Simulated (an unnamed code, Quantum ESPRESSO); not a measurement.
# Charging Zn(0001), 4 layers, one monolayer of F on fcc sites, part 4 of 6

Aim: potential against charge for Zn(0001), 4 layers, one monolayer of F on fcc sites facing a metal electrode, and the capacitance that follows.

Quantum ESPRESSO 7.5; plane-wave DFT, PBE, GBRV ultrasoft pseudopotentials; geometry by the unnamed code with PAW datasets.

So far. Step 8 (SCF with pw.x: charge 0.0368 e): The electrode's potential over the Fermi level goes from 10.771 to 14.411 eV, the far face's from 3.900 to 3.895 eV. Step 8 (SCF with pw.x: charge 0.0368 e): Gauss's law asks for a slope of 180.95 q/A = 1.087 eV/Å in the gap; the run gives 1.088.

## (10) Self-consistent run: constant Fermi level -5.5 eV

GC-SCF turns the question round: the Fermi level is set (gcscf_mu, against the electrode) and the charge is found.

mu0.in reads:

```
&control
  prefix = 'mu0'
  outdir = './out'
  pseudo_dir = './pseudo'
  calculation = 'scf'
  tprnfor = .true.
/
&system
  ibrav = 0
  nat = 5
  ntyp = 2
  ecutwfc = 40
  ecutrho = 200
  occupations = 'smearing'
  smearing = 'mv'
  degauss = 0.02
  assume_isolated = 'esm'
  esm_bc = 'bc3'
  lgcscf = .true.
  gcscf_mu = -5.5
  gcscf_conv_thr = 0.001
/
&electrons
  conv_thr = 1e-09
  mixing_beta = 0.2
  electron_maxstep = 160
  mixing_mode = 'TF'
  diagonalization = 'rmm-davidson'
  diago_rmm_conv = .false.
  diago_full_acc = .true.
/
ATOMIC_SPECIES
  Zn  65.3800  zn_pbe_v1.uspp.F.UPF
  F   18.9984  f_pbe_v1.4.uspp.F.UPF
CELL_PARAMETERS angstrom
  2.66000000001928 0.00000000000000 0.00000000000000
  1.33000000000964 2.30362757408330 0.00000000000000
  0.00000000000000 0.00000000000000 25.40544000000000
ATOMIC_POSITIONS crystal
  Zn  0.666666666667 0.666666666667 -0.106471698702
  Zn  -0.000000000000 -0.000000000000 -0.009308256502
  Zn  0.666666666667 0.666666666667 0.086744930044
  Zn  -0.000000000000 -0.000000000000 0.175715513302
  F   0.333333333333 0.333333333333 0.227721320831
K_POINTS automatic
  12 12 1 0 0 0
```

Started as:

```
> OMP_NUM_THREADS=1 mpirun -n 4 pw.x -nk 4 -in mu0.in > mu0.out
```

Output:

```text
[banner, memory and clock lines left out]
Program PWSCF v.7.5 starts
[citation notice left out]

[...]
Message from routine iosys:
[...]
Message from routine setup:
[...]
bravais-lattice index     =            0
     lattice parameter (alat)  =       5.0267  a.u.
     unit-cell volume          =    1050.5512 (a.u.)^3
     number of atoms/cell      =            5
     number of atomic types    =            2
     number of electrons       =        87.00
     number of Kohn-Sham states=           53
     kinetic-energy cutoff     =      40.0000  Ry
     charge density cutoff     =     200.0000  Ry
     scf convergence threshold =      1.0E-09
     mixing beta               =       0.2000
     number of iterations used =            8  TF        mixing
     Exchange-correlation=  SLA  PW   PBX  PBC
                           (   1   4   3   4   0   0   0)

     Effective Screening Medium Method
     Boundary Conditions: Vacuum-Slab-Metal
     total charge in unit cell        =   0.0000
     grid points for fit at edges     =        4

     >>>>> Grand-Canonical SCF is activated <<<<<
     Initial Total Charge  =     0.000000 e
     Target Fermi Energy   =    -5.500000 eV
     Thr. of Fermi Energy  =     0.001000 eV
     Wave-shift of Kerker  =     0.400000 bohr^-1
     Wave-shift of Hartree =     1.500000 bohr^-1
     Mixing Rate of Fermi  =     0.050000

[...]
PseudoPot. # 1 for Zn read from file:
     ./pseudo/zn_pbe_v1.uspp.F.UPF
     Pseudo is Ultrasoft, Zval = 20.0
     Generated by new atomic code, or converted to UPF format
     Using radial grid of  943 points,  6 beta functions with:
                l(1) =   0
                l(2) =   0
                l(3) =   1
                l(4) =   1
                l(5) =   2
                l(6) =   2
     Q(r) pseudized with  8 coefficients,  rinner =    1.100   1.100   1.100
                                                       1.100   1.100

     PseudoPot. # 2 for F  read from file:
     ./pseudo/f_pbe_v1.4.uspp.F.UPF
     Pseudo is Ultrasoft, Zval =  7.0
     Generated by new atomic code, or converted to UPF format
     Using radial grid of  799 points,  4 beta functions with:
                l(1) =   0
                l(2) =   0
                l(3) =   1
                l(4) =   1
     Q(r) pseudized with  8 coefficients,  rinner =    0.950   0.950   0.950

     atomic species   valence    mass     pseudopotential
     Zn               20.00    65.38000     Zn( 1.00)
     F                 7.00    18.99840     F ( 1.00)

      6 Sym. Ops. (no inversion) found

[...]
number of k points=    19  Marzari-Vanderbilt smearing, width (Ry)=  0.0200
[...]
Dense  grid:    50245 G-vectors     FFT dimensions: (  24,  24, 225)

     Smooth grid:    35887 G-vectors     FFT dimensions: (  24,  24, 200)

     Initial potential from superposition of free atoms

     starting charge      86.9994, renormalised to      87.0000

     negative rho (up, down):  7.116E-04 0.000E+00
     Starting wfcs are   56 randomized atomic wfcs

     Self-consistent Calculation

     iteration #  1     ecut=    40.00 Ry     beta= 0.20
     Davidson diagonalization with overlap
     ethr =  1.00E-05,  avg # of iterations = 65.5

     negative rho (up, down):  6.753E-04 0.000E+00

     total energy              =   -1894.86896804 Ry
     estimated scf accuracy    <       0.16956510 Ry

     total charge of GC-SCF    =       0.00099811 e
     the Fermi energy          =      -4.41959969 eV
                        (error :       1.08040031 eV)

     iteration #  2     ecut=    40.00 Ry     beta= 0.20
[...]
negative rho (up, down):  6.782E-04 0.000E+00

[...]
total energy              =   -1894.82172096 Ry
     estimated scf accuracy    <       0.06717428 Ry

     total charge of GC-SCF    =       0.00200217 e
     the Fermi energy          =      -5.09470294 eV
                        (error :       0.40529706 eV)

     iteration #  3     ecut=    40.00 Ry     beta= 0.20
     RMM-DIIS diagonalization
[...]
negative rho (up, down):  9.475E-04 0.000E+00

[...]
total energy              =   -1894.83316788 Ry
     estimated scf accuracy    <       0.01373611 Ry

     total charge of GC-SCF    =      -0.00054684 e
     the Fermi energy          =      -5.93992289 eV
                        (error :       0.43992289 eV)

     iteration #  4     ecut=    40.00 Ry     beta= 0.20
     RMM-DIIS diagonalization
[...]
negative rho (up, down):  1.168E-03 0.000E+00

[...]
total energy              =   -1894.83524413 Ry
     estimated scf accuracy    <       0.00987775 Ry

     total charge of GC-SCF    =      -0.00052589 e
     the Fermi energy          =      -5.31718206 eV
                        (error :       0.18281794 eV)

     iteration #  5     ecut=    40.00 Ry     beta= 0.20
[...]
negative rho (up, down):  2.060E-03 0.000E+00

[...]
total energy              =   -1894.83254252 Ry
     estimated scf accuracy    <       0.00356422 Ry

     total charge of GC-SCF    =      -0.00108730 e
     the Fermi energy          =      -5.53963908 eV
                        (error :       0.03963908 eV)

     iteration #  6     ecut=    40.00 Ry     beta= 0.20
     RMM-DIIS diagonalization
[...]
negative rho (up, down):  3.024E-03 0.000E+00

[...]
total energy              =   -1894.83325685 Ry
     estimated scf accuracy    <       0.00048598 Ry

     total charge of GC-SCF    =      -0.00190592 e
     the Fermi energy          =      -5.71227662 eV
                        (error :       0.21227662 eV)

[...]
iteration # 29     ecut=    40.00 Ry     beta= 0.20
     RMM-DIIS diagonalization
     c_bands:  1 eigenvalues not converged
     c_bands:  2 eigenvalues not converged
     c_bands:  3 eigenvalues not converged
[...]
negative rho (up, down):  6.746E-04 0.000E+00

[...]
total energy              =   -1894.82999408 Ry
     estimated scf accuracy    <          1.3E-09 Ry

     total charge of GC-SCF    =      -0.00825634 e
     the Fermi energy          =      -5.50228315 eV
                        (error :       0.00228315 eV)

     iteration # 30     ecut=    40.00 Ry     beta= 0.20
[...]
negative rho (up, down):  6.685E-04 0.000E+00

[...]
total energy              =   -1894.83029214 Ry
     estimated scf accuracy    <          8.9E-10 Ry

     total charge of GC-SCF    =      -0.00826850 e
     the Fermi energy          =      -5.50144228 eV
                        (error :       0.00144228 eV)

     iteration # 31     ecut=    40.00 Ry     beta= 0.20
     RMM-DIIS diagonalization
     c_bands:  2 eigenvalues not converged
     c_bands:  2 eigenvalues not converged
[...]
negative rho (up, down):  6.582E-04 0.000E+00

[...]
total energy              =   -1894.83063427 Ry
     estimated scf accuracy    <          6.8E-10 Ry

     total charge of GC-SCF    =      -0.00828398 e
     the Fermi energy          =      -5.50115433 eV
                        (error :       0.00115433 eV)

     iteration # 32     ecut=    40.00 Ry     beta= 0.20
     RMM-DIIS diagonalization
     c_bands:  1 eigenvalues not converged
     c_bands:  1 eigenvalues not converged
     c_bands:  1 eigenvalues not converged
     c_bands:  3 eigenvalues not converged
     c_bands:  3 eigenvalues not converged
[...]
negative rho (up, down):  6.024E-04 0.000E+00

[...]
End of self-consistent calculation

          k = 0.0000 0.0000 0.0000 (  4417 PWs)   bands (ev):

  -132.3361-132.2922-132.0280-131.8462 -86.4802 -86.4748 -86.4748 -86.4407
   -86.4289 -86.4289 -86.1928 -86.1574 -86.1574 -86.0444 -86.0444 -85.9514
   -29.8756 -16.0275 -15.1462 -14.4785 -14.2145 -13.5182 -13.3983 -13.3983
   -13.3382 -13.3382 -13.2980 -13.2980 -13.2296 -13.0579 -13.0579 -12.9270
   -12.9270 -12.8130 -12.8130 -12.5786 -12.5786 -12.5755 -12.5755 -12.2272
   -10.8287  -8.9826  -8.8542  -8.8542  -5.8307  -3.0113  -1.9227  -1.1337
    -0.1436   0.9010   1.1124   2.8128   3.4226

          k = 0.0000 0.0962 0.0000 (  4421 PWs)   bands (ev):

  -132.3359-132.2921-132.0278-131.8460 -86.4799 -86.4767 -86.4753 -86.4405
   -86.4308 -86.4294 -86.1926 -86.1593 -86.1579 -86.0464 -86.0449 -85.9512
   -29.8296 -15.8320 -14.9698 -14.3620 -14.1042 -13.5237 -13.4248 -13.3654
   -13.3515 -13.3419 -13.2926 -13.2567 -13.2536 -13.0842 -13.0169 -12.9812
   -12.9372 -12.8891 -12.8178 -12.6390 -12.5911 -12.5864 -12.5836 -12.0497
   -10.7234  -9.0933  -8.8837  -8.7461  -5.6309  -2.7941  -1.7171  -0.9247
     0.0657   1.0879   1.3302   3.0035   3.6213

[...]
the Fermi energy is    -5.5008 ev

!    total energy              =   -1894.83264759 Ry
     estimated scf accuracy    <          5.5E-10 Ry

!    total charge of GC-SCF    =      -0.00833805 e
     smearing contrib. (-TS)   =      -0.00067251 Ry
     internal energy E=F+TS    =   -1894.83197508 Ry

     The total energy is F=E-TS. E is the sum of the following terms:
     one-electron contribution = -160876.74367308 Ry
     hartree contribution      =   80413.59778558 Ry
     xc contribution           =    -178.19639781 Ry
     ewald contribution        =   78746.50693963 Ry
     pot.stat. contrib. (-muN) =       0.00337060 Ry

     convergence has been achieved in  32 iterations

     Forces acting on atoms (cartesian axes, Ry/au):

     atom    1 type  1   force =     0.00000000    0.00000000   -0.00208461
     atom    2 type  1   force =     0.00000000    0.00000000    0.00190505
     atom    3 type  1   force =     0.00000000    0.00000000    0.00025738
     atom    4 type  1   force =     0.00000000    0.00000000   -0.00506362
     atom    5 type  2   force =     0.00000000    0.00000000    0.00527556

     Total force =     0.007843     Total SCF correction =     0.000355

[...]
```

Read from the output:

- Fermi energy: -5.501 eV
- charge found by GC-SCF: -0.008338 e
- vacuum line at the lower end of the cell, over the Fermi level: 3.919 eV
- slope of the potential above: -0.2464 eV/Å
- vacuum line at the upper end of the cell, over the Fermi level: 5.501 eV

The potential energy, planar mean oscillates, so the rows of the table below give means over windows of 1 Å about each position, cut where the curve ends. Its maxima inside the range that stand out by 2 % of the span (Å: eV): -1.5: 0.484, 1.0: 0.328, 3.4: -0.452, 5.3: -4.29, 7.3: 6.76. Its minima: -2.7: -15.2, -0.2: -15.6, 2.3: -15.6, 4.5: -15.9, 5.8: -7.82.

Electrostatic potential energy of an electron; zero at the Fermi level. Table of potential energy, planar mean by z; means over each step:

z (Å), potential energy, planar mean (eV) and a bar from the least value:
```
      -12        3.9 ##########################
      -11        3.9 ##########################
      -10        3.9 ##########################
       -9        3.9 ##########################
       -8        3.9 ##########################
       -7        3.9 ##########################
       -6        3.9 ##########################
       -5        3.8 #########################
       -4        1.8 ######################
       -3      -10.9 ##
       -2       -5.2 ###########
       -1       -4.5 ############
        0      -11.9 #
        1       -1.0 ##################
        2      -12.2 
        3       -4.4 ############
        4       -9.3 #####
        5       -9.3 #####
        6       -2.6 ###############
        7        6.5 ##############################
        8        6.7 ##############################
        9        6.4 ##############################
       10        6.2 #############################
       11        5.9 #############################
       12        5.7 ############################
```

Gauss's law asks for a slope of 180.95 q/A = -0.246 eV/Å in the gap; the run gives -0.246.

## (11) SCF with pw.x: constant Fermi level -4.0 eV

mu1.in is the input of step 10 with these lines changed:

```diff
@@ -1,3 +1,3 @@
 &control
-  prefix = 'mu0'
+  prefix = 'mu1'
   outdir = './out'
@@ -19,3 +19,3 @@
   lgcscf = .true.
-  gcscf_mu = -5.5
+  gcscf_mu = -4.0
   gcscf_conv_thr = 0.001
```

Started as:

```
> OMP_NUM_THREADS=1 mpirun -n 4 pw.x -nk 4 -in mu1.in > mu1.out
```

Output:

```text
[banner, memory and clock lines left out]
Program PWSCF v.7.5 starts
[...]
Message from routine iosys:
[...]
Message from routine setup:
[...]
number of electrons       =        87.00
     number of Kohn-Sham states=           53
     kinetic-energy cutoff     =      40.0000  Ry
     charge density cutoff     =     200.0000  Ry
[...]
number of k points=    19  Marzari-Vanderbilt smearing, width (Ry)=  0.0200
[...]
Dense  grid:    50245 G-vectors     FFT dimensions: (  24,  24, 225)
[...]
negative rho (up, down):  7.116E-04 0.000E+00
     Starting wfcs are   56 randomized atomic wfcs
[...]
negative rho (up, down):  6.766E-04 0.000E+00
[...]
estimated scf accuracy    <       0.16868691 Ry
[...]
the Fermi energy          =      -4.34459969 eV
[...]
negative rho (up, down):  6.854E-04 0.000E+00
[...]
estimated scf accuracy    <       0.06760475 Ry
[...]
the Fermi energy          =      -4.66985579 eV
[...]
negative rho (up, down):  1.152E-03 0.000E+00
[...]
estimated scf accuracy    <       0.01340572 Ry
[...]
the Fermi energy          =      -4.84444214 eV
[...]
negative rho (up, down):  1.426E-03 0.000E+00
[...]
estimated scf accuracy    <       0.00912103 Ry
[...]
the Fermi energy          =      -4.05481530 eV
[...]
negative rho (up, down):  2.609E-03 0.000E+00
[...]
estimated scf accuracy    <       0.00419617 Ry
[...]
the Fermi energy          =      -4.12732306 eV
[...]
negative rho (up, down):  3.925E-03 0.000E+00
[...]
estimated scf accuracy    <       0.00137819 Ry
[...]
the Fermi energy          =      -4.20227780 eV
[...]
negative rho (up, down):  4.876E-03 0.000E+00
[...]
estimated scf accuracy    <       0.00014054 Ry
[...]
the Fermi energy          =      -4.21925798 eV
[...]
negative rho (up, down):  5.686E-03 0.000E+00
[...]
estimated scf accuracy    <       0.00023981 Ry
[...]
the Fermi energy          =      -4.17224941 eV
[...]
negative rho (up, down):  5.951E-03 0.000E+00
[...]
estimated scf accuracy    <       0.00003339 Ry
[...]
the Fermi energy          =      -4.13351950 eV
[...]
negative rho (up, down):  5.547E-03 0.000E+00
[...]
estimated scf accuracy    <       0.00001578 Ry
[...]
the Fermi energy          =      -4.10108576 eV
[...]
negative rho (up, down):  5.188E-03 0.000E+00
[...]
estimated scf accuracy    <       0.00001486 Ry
[...]
the Fermi energy          =      -4.05028980 eV
[...]
negative rho (up, down):  4.904E-03 0.000E+00
[...]
estimated scf accuracy    <       0.00000855 Ry
[...]
the Fermi energy          =      -4.05933908 eV
[...]
negative rho (up, down):  4.228E-03 0.000E+00
[...]
estimated scf accuracy    <       0.00000524 Ry
[...]
the Fermi energy          =      -4.05158497 eV
[...]
negative rho (up, down):  3.385E-03 0.000E+00
[...]
estimated scf accuracy    <       0.00000490 Ry
[...]
the Fermi energy          =      -4.04481799 eV
[...]
negative rho (up, down):  3.130E-03 0.000E+00
[...]
estimated scf accuracy    <       0.00000089 Ry
[...]
the Fermi energy          =      -4.03629425 eV
[...]
negative rho (up, down):  2.722E-03 0.000E+00
[...]
estimated scf accuracy    <       0.00000071 Ry
[...]
the Fermi energy          =      -4.03322049 eV
[...]
negative rho (up, down):  2.358E-03 0.000E+00
[...]
estimated scf accuracy    <       0.00000057 Ry
[...]
the Fermi energy          =      -4.03036354 eV
[...]
negative rho (up, down):  1.974E-03 0.000E+00
[...]
estimated scf accuracy    <       0.00000060 Ry
[...]
the Fermi energy          =      -4.02656601 eV
[...]
negative rho (up, down):  1.559E-03 0.000E+00
[...]
estimated scf accuracy    <       0.00000031 Ry
[...]
the Fermi energy          =      -4.02484574 eV
[...]
negative rho (up, down):  1.316E-03 0.000E+00
[...]
estimated scf accuracy    <       0.00000043 Ry
[...]
the Fermi energy          =      -4.02112042 eV
[...]
negative rho (up, down):  1.217E-03 0.000E+00
[...]
estimated scf accuracy    <       0.00000006 Ry
[...]
the Fermi energy          =      -4.01616549 eV
[...]
negative rho (up, down):  1.050E-03 0.000E+00
[...]
estimated scf accuracy    <       0.00000004 Ry
[...]
the Fermi energy          =      -4.01320585 eV
[...]
negative rho (up, down):  9.539E-04 0.000E+00
[...]
estimated scf accuracy    <       0.00000003 Ry
[...]
the Fermi energy          =      -4.00969497 eV
[...]
negative rho (up, down):  8.952E-04 0.000E+00
[...]
estimated scf accuracy    <       0.00000002 Ry
[...]
the Fermi energy          =      -4.00738318 eV
[...]
negative rho (up, down):  7.831E-04 0.000E+00
[...]
estimated scf accuracy    <       0.00000001 Ry
[...]
the Fermi energy          =      -4.00601377 eV
[...]
negative rho (up, down):  7.257E-04 0.000E+00
[...]
estimated scf accuracy    <          8.0E-09 Ry
[...]
the Fermi energy          =      -4.00507081 eV
[...]
negative rho (up, down):  7.065E-04 0.000E+00
[...]
estimated scf accuracy    <          3.7E-09 Ry
[...]
the Fermi energy          =      -4.00391057 eV
[...]
negative rho (up, down):  6.873E-04 0.000E+00
[...]
estimated scf accuracy    <          2.5E-09 Ry
[...]
the Fermi energy          =      -4.00313350 eV
[...]
negative rho (up, down):  6.719E-04 0.000E+00
[...]
estimated scf accuracy    <          1.9E-09 Ry
[...]
the Fermi energy          =      -4.00196370 eV
[...]
negative rho (up, down):  6.697E-04 0.000E+00
[...]
estimated scf accuracy    <          1.1E-09 Ry
[...]
the Fermi energy          =      -4.00127908 eV
[...]
negative rho (up, down):  6.569E-04 0.000E+00
[...]
estimated scf accuracy    <          8.2E-10 Ry
[...]
the Fermi energy          =      -4.00115862 eV
[...]
negative rho (up, down):  5.972E-04 0.000E+00
[...]
the Fermi energy is    -4.0008 ev
!    total energy              =   -1894.83398914 Ry
     estimated scf accuracy    <          6.8E-10 Ry
!    total charge of GC-SCF    =      -0.01596467 e
     smearing contrib. (-TS)   =      -0.00064661 Ry
     internal energy E=F+TS    =   -1894.83334252 Ry
[...]
one-electron contribution = -160886.28525874 Ry
     hartree contribution      =   80423.14349146 Ry
     xc contribution           =    -178.20320841 Ry
     ewald contribution        =   78746.50693963 Ry
[...]
convergence has been achieved in  32 iterations
[...]
Total force =     0.011712     Total SCF correction =     0.000553
[...]
```

This step gave:

| Quantity | Value |
| --- | --- |
| Fermi energy | -4.001 eV |
| charge found by GC-SCF | -0.01596 e |
| vacuum line at the lower end of the cell, over the Fermi level | 3.923 eV |
| slope of the potential above | -0.4718 eV/Å |
| vacuum line at the upper end of the cell, over the Fermi level | 4.001 eV |

Gauss's law asks for a slope of 180.95 q/A = -0.471 eV/Å in the gap; the run gives -0.472.

[end of part 4 of 6]

[Logs are printed without paths, hosts, clocks, repeated set-up lines and the standing remarks that a program may print on its own settings, such as how far it seeks lower states.]

[Hosts, paths, dates, database ids (printed as entryN), source tags and the programs' standing remarks are cut or masked in the printed files.]

[Maps of the electrostatic potential energy from the unnamed code leave out the sawtooth potential of an applied field or a dipole correction, so their vacuum need not be flat; planar profiles and work functions include it.]
